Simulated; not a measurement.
# N on Ta(100): change of the work function

Aim: the work function of Ta(100) at several coverages of N (hollow site), and the dipole that each adsorbate carries.

Main program and level: unnamed code; plane-wave DFT, PBE, built-in PAW, in the first sound run; inputs show where later runs differ.

**1. The structure**

The cell holds 5 atoms: 5 Ta. Cell: a = 3.310 Å, b = 3.310 Å, c = 24.620 Å, α = 90.0°, β = 90.0°, γ = 90.0°. Vacuum lies along c.

**2. The clean slab**

The bare slab comes first, as the zero from which every change is counted. The two lowest layers are held at bulk places and the upper ones relax. The dipole correction removes the false field that a one-sided slab makes across the periodic vacuum, so each face gets a flat vacuum level of its own.

input.yaml reads:

```yaml
crystal:
  lattice:
    - [3.31, 0.0, 0.0]
    - [0.0, 3.31, 0.0]
    - [0.0, 0.0, 24.62]
  atoms:
    - { symbol: Ta, position: [0.0, 0.0, 0.3655564582] }
    - { symbol: Ta, position: [0.5, 0.5, 0.4327782291] }
    - { symbol: Ta, position: [0.0, 0.0, 0.5] }
    - { symbol: Ta, position: [0.5, 0.5, 0.5672217709] }
    - { symbol: Ta, position: [0.0, 0.0, 0.6344435418] }
kpoints:
  mp_grid: { grid: [9, 9, 1] }
hamiltonian:
  xc: pbe
scf:
  occupations: { method: fermi_dirac, width: 0.1 }
  convergence: { dr2_threshold: 1.0e-08 }
efield:
  axis: 3
  dipole_correction: true
  ramp_position: 0.97
  ramp_width: 0.06
relax:
  f_tol: 0.02
  max_steps: 60
  constraints: [{ sites: [0, 1] }]
output:
  write_potential: true
  write_density: true
  volumetric_format: npy
```

Run with:

```bash
$ dft run input.yaml --threads 4 --pin off --max-ram 12288MiB --backend cpu --events-out ev --progress --plain --runs-dir out
```

Numbers of over 12 decimals in the logs are rounded to 6 here.

The log of the run:

```text
Engine: dft, aarch64-unknown-linux-gnu
Pseudopotentials: kind: paw
Pseudopotential: Ta, paw, valence charge 13, recommended cutoff 420 eV (normal), Ta.paw
Functional definition: PBE
  parameter kappa = 0.804
  parameter beta = 0.066725
  exchange = pbe_x(kappa = kappa, mu = beta*pi^2/3)
  correlation = pbe_c(beta = beta)
Crystal: 5 atoms, lattice volume = 269.739 Å³
Basis set: ecut = 420 eV, 5323 PW (Γ), exchange–correlation on 48×48×360 points (8 copies of the dense FFT grid, shifted against one another)
Bands: 39, of which v1, the nominal top of the filled ones, is band 33 counted from 1 (32 counted from 0)
Symmetry: 8 space group operations
k-points: 15 of 81
Non-local potential: Ta, projectors of the file, l = 0: 3, l = 1: 2, l = 2: 2, l = 3: 1
PAW form: soft (Blöchl's): semilocal exchange-correlation on the pseudo side does not see the compensation charge
PAW one-centre angular grid: Ta, 590 points (default); XC on 64 Gauss nodes
Initial density: superposition of atomic densities (neutral atoms: chi_scale 0, normalization atom), corrected by the library's trained network
Initial wavefunctions: pseudopotential atomic-orbital guess
Functional: x = pbe(κ = 0.804, μ = 0.219515), c = pbe(β = 0.066725)
SCF iter   1: F=—  HF=-49657.671413 eV  |F-HF|=—  |Δ(HF+E_count)|=         —  Δρ=7.64e-3  dr2=2.10e0  ethr=1.77e-3  p=-0.000 e·Å  D=-5.18e-14 V/Å  ΔV_dip=0.00 eV  dr2_dipole=9.21e-8  V_vac-E_F(+/−)=4.07/4.07 eV  ⟨swp⟩=8.3  Hψ=2783  notcnv=0
efield: sawtooth ramp at fractional position 0.9700 (set: `efield.ramp_position`, or a place that a band, a saddle search or an elastic batch's reference lends), width 0.0600; the density the first Hamiltonian is built on has a dipole p = -0.000 e·Å; the dipole correction subtracts the counter field D = -5.18e-14 V/Å, which shifts the + side's vacuum level by +0.00 eV against the − side's; the planar-averaged density in the ramp window peaks in size at 2.5e-5 e/Å³
preconditioner: auto → LDOS  [metal: Δε(μ)=0.050 eV  Ē_g=3.326 eV  σ=0.100 eV  W_gap=0.12  n_scr=44 (ndim 8)  ℏωp=11.3 eV  f_vac=0.563  D(μ)=5.05/eV (n_scr^D=14)  β→1.0]
SCF iter   2: F=—  HF=-49657.604776 eV  |F-HF|=—  |Δ(HF+E_count)|=   6.66e-2  Δρ=4.13e-3  dr2=6.09e-1  ethr=1.77e-3  p=-0.000 e·Å  D=-1.68e-5 V/Å  ΔV_dip=0.00 eV  dr2_dipole=2.66e-8  V_vac-E_F(+/−)=3.87/3.87 eV  ⟨swp⟩=3.2  Hψ=844  notcnv=0
SCF iter   3: F=—  HF=-49657.585835 eV  |F-HF|=—  |Δ(HF+E_count)|=   1.89e-2  Δρ=6.42e-4  dr2=3.06e-3  ethr=9.36e-4  p=-0.000 e·Å  D=-5.33e-6 V/Å  ΔV_dip=0.00 eV  dr2_dipole=1.01e-9  V_vac-E_F(+/−)=3.94/3.94 eV  ⟨swp⟩=1.8  Hψ=629  notcnv=0
SCF iter   4: F=—  HF=-49657.586913 eV  |F-HF|=—  |Δ(HF+E_count)|=   1.08e-3  Δρ=2.50e-4  dr2=4.88e-4  ethr=4.71e-6  p=-0.000 e·Å  D=-1.10e-6 V/Å  ΔV_dip=0.00 eV  dr2_dipole=1.71e-10  V_vac-E_F(+/−)=3.94/3.94 eV  ⟨swp⟩=2.7  Hψ=830  notcnv=0
SCF iter   5: F=—  HF=-49657.586953 eV  |F-HF|=—  |Δ(HF+E_count)|=   4.02e-5  Δρ=7.03e-5  dr2=3.83e-5  ethr=7.50e-7  p=-0.000 e·Å  D=-4.85e-7 V/Å  ΔV_dip=0.00 eV  dr2_dipole=1.39e-10  V_vac-E_F(+/−)=3.95/3.95 eV  ⟨swp⟩=2.0  Hψ=792  notcnv=0
SCF iter   6: F=—  HF=-49657.586956 eV  |F-HF|=—  |Δ(HF+E_count)|=   3.23e-6  Δρ=1.81e-5  dr2=8.55e-6  ethr=5.90e-8  p=-0.000 e·Å  D=-1.54e-7 V/Å  ΔV_dip=0.00 eV  dr2_dipole=1.05e-11  V_vac-E_F(+/−)=3.95/3.95 eV  ⟨swp⟩=2.3  Hψ=888  notcnv=0
SCF iter   7: F=—  HF=-49657.587032 eV  |F-HF|=—  |Δ(HF+E_count)|=   7.61e-5  Δρ=6.55e-6  dr2=3.30e-7  ethr=1.32e-8  p=-0.000 e·Å  D=-4.20e-8 V/Å  ΔV_dip=0.00 eV  dr2_dipole=8.71e-13  V_vac-E_F(+/−)=3.95/3.95 eV  ⟨swp⟩=2.0  Hψ=742  notcnv=0
SCF iter   8: F=—  HF=-49657.587032 eV  |F-HF|=—  |Δ(HF+E_count)|=   6.90e-8  Δρ=1.81e-6  dr2=2.42e-8  ethr=5.08e-10  p=-0.000 e·Å  D=-1.09e-8 V/Å  ΔV_dip=0.00 eV  dr2_dipole=3.11e-13  V_vac-E_F(+/−)=3.95/3.95 eV  ⟨swp⟩=2.6  Hψ=1154  notcnv=0
SCF iter   9: F=-49657.587032 eV  HF=-49657.587032 eV  |F-HF|=6.98e-10  |Δ(HF+E_count)|=   2.45e-8  Δρ=5.88e-7  dr2=2.21e-9  ethr=1.54e-11  p=-0.000 e·Å  D=-1.16e-8 V/Å  ΔV_dip=0.00 eV  dr2_dipole=4.86e-14  V_vac-E_F(+/−)=3.95/3.95 eV  ⟨swp⟩=10.7  Hψ=4348  notcnv=0
SCF 1 converged in 9 iterations: F = -49657.587032 eV  dr2 = 2.21e-9
  greatest PAW one-centre occupation: 0.999 electrons in one spin orbital (limit 2), on the Ta atom at site 3 (counted from 0), in its partial waves of l = 0
relax step   1: F+E_penalty+E_count = -49657.58703238 eV  Δ(F+E_penalty+E_count) = +0.000e0 eV  max|allowed force component| = 1.426e0 eV/Å  Δτ_max = 0.0000 Å  (9 SCF iters, accepted)
Initial density: handed on by an earlier stage of this run
Initial wavefunctions: those handed on with the density
SCF iter   1: F=—  HF=-49657.969408 eV  |F-HF|=—  |Δ(HF+E_count)|=         —  Δρ=1.66e-2  dr2=7.26e0  ethr=3.10e-3  p=-0.000 e·Å  D=-6.73e-7 V/Å  ΔV_dip=0.00 eV  dr2_dipole=1.39e0  V_vac-E_F(+/−)=4.06/4.06 eV  ⟨swp⟩=7.3  Hψ=1811  notcnv=0
efield: sawtooth ramp at fractional position 0.9700 (set: `efield.ramp_position`, or a place that a band, a saddle search or an elastic batch's reference lends), width 0.0600; the density the first Hamiltonian is built on has a dipole p = -0.000 e·Å; the dipole correction subtracts the counter field D = -6.73e-7 V/Å, which shifts the + side's vacuum level by +0.00 eV against the − side's; the planar-averaged density in the ramp window peaks in size at 3.4e-6 e/Å³
preconditioner: auto → LDOS  [metal: Δε(μ)=0.063 eV  Ē_g=3.414 eV  σ=0.100 eV  W_gap=0.16  n_scr=44 (ndim 8)  ℏωp=11.3 eV  f_vac=0.572  D(μ)=4.70/eV (n_scr^D=12)  β→1.0]
SCF iter   2: F=—  HF=-49657.660138 eV  |F-HF|=—  |Δ(HF+E_count)|=   3.09e-1  Δρ=7.77e-3  dr2=7.41e-1  ethr=3.10e-3  p=0.013 e·Å  D=8.74e-3 V/Å  ΔV_dip=-0.22 eV  dr2_dipole=1.10e-4  V_vac-E_F(+/−)=3.78/4.00 eV  ⟨swp⟩=3.3  Hψ=1042  notcnv=0
SCF iter   3: F=—  HF=-49657.607465 eV  |F-HF|=—  |Δ(HF+E_count)|=   5.27e-2  Δρ=2.60e-3  dr2=1.10e-1  ethr=1.14e-3  p=0.011 e·Å  D=7.59e-3 V/Å  ΔV_dip=-0.19 eV  dr2_dipole=3.04e-3  V_vac-E_F(+/−)=3.79/3.98 eV  ⟨swp⟩=3.0  Hψ=897  notcnv=0
SCF iter   4: F=—  HF=-49657.597517 eV  |F-HF|=—  |Δ(HF+E_count)|=   9.95e-3  Δρ=3.79e-4  dr2=1.59e-3  ethr=1.70e-4  p=0.014 e·Å  D=9.51e-3 V/Å  ΔV_dip=-0.23 eV  dr2_dipole=2.98e-5  V_vac-E_F(+/−)=3.74/3.97 eV  ⟨swp⟩=2.0  Hψ=761  notcnv=0
SCF iter   5: F=—  HF=-49657.597011 eV  |F-HF|=—  |Δ(HF+E_count)|=   5.06e-4  Δρ=1.95e-4  dr2=5.33e-4  ethr=2.45e-6  p=0.017 e·Å  D=1.12e-2 V/Å  ΔV_dip=-0.28 eV  dr2_dipole=2.74e-5  V_vac-E_F(+/−)=3.70/3.97 eV  ⟨swp⟩=3.0  Hψ=973  notcnv=0
[...]
SCF iter   5: F=—  HF=-49657.738046 eV  |F-HF|=—  |Δ(HF+E_count)|=   1.92e-4  Δρ=1.23e-4  dr2=1.31e-4  ethr=1.22e-6  p=0.014 e·Å  D=9.22e-3 V/Å  ΔV_dip=-0.23 eV  dr2_dipole=1.13e-7  V_vac-E_F(+/−)=3.74/3.96 eV  ⟨swp⟩=2.6  Hψ=904  notcnv=0
SCF iter   6: F=—  HF=-49657.738040 eV  |F-HF|=—  |Δ(HF+E_count)|=   5.18e-6  Δρ=4.30e-5  dr2=2.29e-5  ethr=2.02e-7  p=0.012 e·Å  D=8.30e-3 V/Å  ΔV_dip=-0.20 eV  dr2_dipole=9.12e-6  V_vac-E_F(+/−)=3.76/3.96 eV  ⟨swp⟩=2.1  Hψ=788  notcnv=0
SCF iter   7: F=—  HF=-49657.738043 eV  |F-HF|=—  |Δ(HF+E_count)|=   2.41e-6  Δρ=1.02e-5  dr2=1.64e-6  ethr=3.52e-8  p=0.012 e·Å  D=7.97e-3 V/Å  ΔV_dip=-0.20 eV  dr2_dipole=2.97e-8  V_vac-E_F(+/−)=3.76/3.96 eV  ⟨swp⟩=2.1  Hψ=794  notcnv=0
SCF iter   8: F=—  HF=-49657.738115 eV  |F-HF|=—  |Δ(HF+E_count)|=   7.17e-5  Δρ=3.59e-6  dr2=1.22e-7  ethr=2.53e-9  p=0.012 e·Å  D=7.87e-3 V/Å  ΔV_dip=-0.19 eV  dr2_dipole=1.10e-9  V_vac-E_F(+/−)=3.77/3.96 eV  ⟨swp⟩=2.1  Hψ=813  notcnv=0
SCF iter   9: F=—  HF=-49657.738115 eV  |F-HF|=—  |Δ(HF+E_count)|=   2.45e-8  Δρ=1.36e-6  dr2=1.72e-8  ethr=1.54e-11  p=0.012 e·Å  D=7.85e-3 V/Å  ΔV_dip=-0.19 eV  dr2_dipole=5.00e-10  V_vac-E_F(+/−)=3.77/3.96 eV  ⟨swp⟩=11.7  Hψ=4717  notcnv=0
SCF iter  10: F=-49657.738115 eV  HF=-49657.738115 eV  |F-HF|=3.64e-10  |Δ(HF+E_count)|=   1.01e-8  Δρ=3.33e-7  dr2=1.53e-9  ethr=1.54e-11  p=0.012 e·Å  D=7.84e-3 V/Å  ΔV_dip=-0.19 eV  dr2_dipole=5.18e-16  V_vac-E_F(+/−)=3.77/3.96 eV  ⟨swp⟩=10.3  Hψ=4110  notcnv=0
SCF 3 converged in 10 iterations: F = -49657.738115 eV  dr2 = 1.53e-9
relax step   3: F+E_penalty+E_count = -49657.73811456 eV  Δ(F+E_penalty+E_count) = -1.410e-1 eV  max|allowed force component| = 1.827e-1 eV/Å  Δτ_max = 0.1675 Å  (10 SCF iters, accepted)
[...]
relax step   4: F+E_penalty+E_count = -49657.74034034 eV  Δ(F+E_penalty+E_count) = -2.226e-3 eV  max|allowed force component| = 6.699e-2 eV/Å  Δτ_max = 0.0495 Å  (9 SCF iters, accepted)
SCF iter   1: F=—  HF=-49657.742128 eV  |F-HF|=—  |Δ(HF+E_count)|=         —  Δρ=1.17e-3  dr2=3.16e-2  ethr=6.95e-4  p=0.012 e·Å  D=7.86e-3 V/Å  ΔV_dip=-0.19 eV  dr2_dipole=4.08e-3  V_vac-E_F(+/−)=3.77/3.97 eV  ⟨swp⟩=2.1  Hψ=896  notcnv=0
efield: sawtooth ramp at fractional position 0.9700 (set: `efield.ramp_position`, or a place that a band, a saddle search or an elastic batch's reference lends), width 0.0600; the density the first Hamiltonian is built on has a dipole p = 0.012 e·Å; the dipole correction subtracts the counter field D = 7.86e-3 V/Å, which shifts the + side's vacuum level by -0.19 eV against the − side's; the planar-averaged density in the ramp window peaks in size at 2.9e-6 e/Å³
preconditioner: auto → LDOS  [metal: Δε(μ)=0.024 eV  Ē_g=3.350 eV  σ=0.100 eV  W_gap=0.06  n_scr=44 (ndim 8)  ℏωp=11.3 eV  f_vac=0.570  D(μ)=4.85/eV (n_scr^D=14)  β→1.0]
SCF iter   2: F=—  HF=-49657.741661 eV  |F-HF|=—  |Δ(HF+E_count)|=   4.67e-4  Δρ=6.99e-4  dr2=1.37e-2  ethr=4.86e-5  p=0.014 e·Å  D=9.19e-3 V/Å  ΔV_dip=-0.23 eV  dr2_dipole=1.36e-3  V_vac-E_F(+/−)=3.74/3.96 eV  ⟨swp⟩=1.7  Hψ=746  notcnv=0
SCF iter   3: F=—  HF=-49657.741048 eV  |F-HF|=—  |Δ(HF+E_count)|=   6.13e-4  Δρ=1.62e-4  dr2=4.35e-4  ethr=2.10e-5  p=0.012 e·Å  D=8.31e-3 V/Å  ΔV_dip=-0.20 eV  dr2_dipole=5.53e-5  V_vac-E_F(+/−)=3.76/3.96 eV  ⟨swp⟩=2.0  Hψ=660  notcnv=0
SCF iter   4: F=—  HF=-49657.741003 eV  |F-HF|=—  |Δ(HF+E_count)|=   4.51e-5  Δρ=3.98e-5  dr2=2.26e-5  ethr=6.69e-7  p=0.012 e·Å  D=8.25e-3 V/Å  ΔV_dip=-0.20 eV  dr2_dipole=4.36e-6  V_vac-E_F(+/−)=3.76/3.96 eV  ⟨swp⟩=2.3  Hψ=823  notcnv=0
SCF iter   5: F=—  HF=-49657.741001 eV  |F-HF|=—  |Δ(HF+E_count)|=   1.83e-6  Δρ=9.82e-6  dr2=1.27e-6  ethr=3.47e-8  p=0.012 e·Å  D=8.18e-3 V/Å  ΔV_dip=-0.20 eV  dr2_dipole=7.05e-8  V_vac-E_F(+/−)=3.76/3.96 eV  ⟨swp⟩=2.6  Hψ=893  notcnv=0
SCF iter   6: F=—  HF=-49657.741073 eV  |F-HF|=—  |Δ(HF+E_count)|=   7.18e-5  Δρ=2.82e-6  dr2=1.17e-7  ethr=1.96e-9  p=0.012 e·Å  D=8.14e-3 V/Å  ΔV_dip=-0.20 eV  dr2_dipole=5.48e-8  V_vac-E_F(+/−)=3.76/3.96 eV  ⟨swp⟩=2.3  Hψ=877  notcnv=0
SCF iter   7: F=-49657.741073 eV  HF=-49657.741073 eV  |F-HF|=8.08e-10  |Δ(HF+E_count)|=   1.92e-8  Δρ=8.41e-7  dr2=7.64e-9  ethr=1.54e-11  p=0.012 e·Å  D=8.11e-3 V/Å  ΔV_dip=-0.20 eV  dr2_dipole=1.77e-9  V_vac-E_F(+/−)=3.76/3.96 eV  ⟨swp⟩=9.9  Hψ=4702  notcnv=0
SCF 5 converged in 7 iterations: F = -49657.741073 eV  dr2 = 7.64e-9
relax step   5: F+E_penalty+E_count = -49657.74107288 eV  Δ(F+E_penalty+E_count) = -7.325e-4 eV  max|allowed force component| = 8.225e-3 eV/Å  Δτ_max = 0.0188 Å  (7 SCF iters, accepted)
NSCF: frozen V_eff on 15 k-points
the band table was solved once a step of the walk had ended and its energy, with any forces and stress, was formed, with the checks that follow a solve (2707 applications of the Hamiltonian). They found nothing against the state; the energy, forces and stress were not computed again (output.eigenvalues in the input reference)
WARN: The output density's exchange-correlation potential varies sharply where the density is thin. Do not read a vacuum level from v_tot or v_xc, or from such a field of the output density. On a cell that repeats whose density bears no net charge and no dipole along the vacuum's axis use v_es (v_loc + v_h of the components); under efield.dipole_correction with no amplitude use v_es + v_field, which holds any externa [...]
SCF converged after 7 iterations
Free energy (F): -49657.741073 eV
Harris-Foulkes:  -49657.741073 eV  (|F-HF|=8.08e-10)
Internal energy: -49657.577417 eV  (E = F + TS)
E sigma→0 (E₀):  -49657.659245 eV
Entropy (-TS):   -0.163656 eV (-32.731 meV/atom)
Fermi energy:    3.905146 eV
Dipole field:    D = 0.008065 V/Å  (p = 0.012023 e·Å, saw-weighted, corrected)
Work function:   Φ+ = 3.7655 eV   Φ− = 3.9640 eV
Levels:          The Fermi level and band energies are counted from a zero that moves with the ramp; work functions are not
--- Per-component energies (eV) ---
  E_band       = -1498.162830
  E_kinetic    = 1819.863859
  E_local      = -67324.335960  (includes V_loc(G=0)·N_el)
  E_nonlocal   = 73.941549
  E_hartree    = 32753.870003
  E_xc         = -1086.490539
  E_vxc        = -1012.432374  (∫ρ·V_xc dr)
  E_paw        = -41981.997804  (= ΣΔE_a)
  E_vpaw       = -562.968548  (= ΣTr[D̂ρ^β])
  E_aug_tail   = 0.000731  (compensation charges beyond the density's cutoff)
  E_efield     = 0.000048  (sawtooth field / dipole correction)
  E_vefield    = 0.011016  (∫n·V_field dr)
  E_ewald      = 26087.570698
  E_smearing   = -0.163656  (= −TS)
  E_closure    = -0.000000  (closes the sum)
  Σ components = -49657.741073   (vs F -49657.741073, Δ=0.00e0)
--- Forces (eV/Å), atoms counted from 1 ---
  atom   1  Ta    -0.00000000     0.00000000     1.36611330
  atom   2  Ta    -0.00000000     0.00000000    -1.35868020
  atom   3  Ta     0.00000000     0.00000000    -0.00822450
  atom   4  Ta     0.00000000     0.00000000     0.00800338
  atom   5  Ta    -0.00000000     0.00000000    -0.00717347
  max |Σ_I F_I| component: 3.85e-5 eV/Å
--- Band table (eV; the first three rows and the last of 15) ---
  k-point 0: bands = [... 29 lower, 3.9340, 4.3483, 4.3483, 4.4522, 4.5664, 4.5664, 4.9817, 5.0054, ... 2 higher]
  k-point 1: bands = [... 29 lower, 3.8567, 3.8605, 4.0692, 4.1996, 4.5480, 4.6220, 4.7002, 4.9466, ... 2 higher]
  k-point 2: bands = [... 29 lower, 3.2498, 3.4344, 3.6731, 4.0826, 4.2626, 4.3790, 4.9961, 5.3365, ... 2 higher]
  k-point 14: bands = [... 29 lower, 2.6925, 2.7147, 3.5400, 3.7094, 5.5045, 5.6313, 5.8565, 5.8573, ... 2 higher]
--- Relaxed structure (5 steps of the walk, 5 accepted, 0 SCFs on fresh bases) ---
  F+E_penalty+E_count = -49657.74107288 eV   max|allowed force component| = 8.225e-3 eV/Å
  atoms:
    - { symbol: Ta, position: [0.0, 0.0, 0.3655564582] }
    - { symbol: Ta, position: [0.5, 0.5, 0.4327782291] }
    - { symbol: Ta, position: [0, 0.0, 0.500535] }
    - { symbol: Ta, position: [0.5, 0.5, 0.569149] }
    - { symbol: Ta, position: [0, 0.0, 0.627752] }
```

Run time: 17 s. Hardware: 4 threads of Arm Neoverse V2, shared host; peak memory 0.59 GiB; 65 s of CPU time.

Step by step:

```tsv
step	energy less that of the first step (eV)	largest force component (eV/Å)
1	0.0000	1.4257
2	-0.0100	1.9585
3	-0.1511	0.1827
4	-0.1533	0.0670
5	-0.1540	0.0082
```

Forces are held to the 8 operations that the run works with; a distortion that breaks them can't arise in this run.

The atoms that moved most (Å):

```tsv
atom	dx	dy	dz	length
Ta5	0.000	0.000	-0.165	0.165
Ta4	0.000	0.000	0.047	0.047
Ta3	0.000	0.000	0.013	0.013
```

This step gave:

```
energy at zero smearing        : -49657.6592 eV
work function, upper face      : 3.765 eV
work function, lower face      : 3.964 eV
dipole along the normal        : 0.01202 e·Å
step between the vacuum levels : -0.1986 eV
```

Running mean over 1.655 Å of the planar mean; the ramp of the sawtooth is left out. Electron's electrostatic potential energy less the Fermi level against z:

z (Å), electron's electrostatic potential energy less the Fermi level (eV) and a bar from the least value:
```
      3.5        4.0 ##############################
      4.0        4.0 ##############################
      4.5        4.0 ##############################
      5.0        3.9 ##############################
      5.5        3.9 ##############################
      6.0        3.8 ##############################
      6.5        3.6 #############################
      7.0        3.0 ############################
      7.5        1.2 #########################
      8.0       -2.6 ##################
      8.5       -7.3 #########
      9.0       -9.8 ####
      9.5      -10.3 ###
     10.0      -10.2 ###
     10.5      -10.1 ###
     11.0      -10.0 ####
     11.5      -10.0 ####
     12.0      -10.1 ###
     12.5      -10.0 ####
     13.0       -9.8 ####
     13.5      -10.0 ####
     14.0      -10.7 ##
     14.5      -11.9 
     15.0      -11.9 
     15.5      -10.3 ###
     16.0       -6.9 #########
     16.5       -2.1 ##################
     17.0        1.4 #########################
     17.5        3.0 ############################
     18.0        3.5 #############################
     18.5        3.7 #############################
     19.0        3.7 ##############################
     19.5        3.8 ##############################
     20.0        3.8 ##############################
     20.5        3.8 ##############################
     21.0        3.8 ##############################
     21.5        3.8 ##############################
```

The relaxation took 5 steps and lowered the energy by 0.15 eV; the largest force on the free atoms ends at 0.0082 eV/Å.

The work function of the upper face is 3.77 eV.

(Continued in part 2 of 5.)

[Logs are printed without paths, hosts, clocks, repeated set-up lines and the standing remarks that a program may print on its own settings, such as how far it seeks lower states.]

[Hosts, paths, dates, database ids (printed as entryN), source tags and the programs' standing remarks are cut or masked in the printed files.]

[Maps of the electrostatic potential energy from the program leave out the sawtooth potential of an applied field or a dipole correction, so their vacuum need not be flat; planar profiles and work functions include it.]
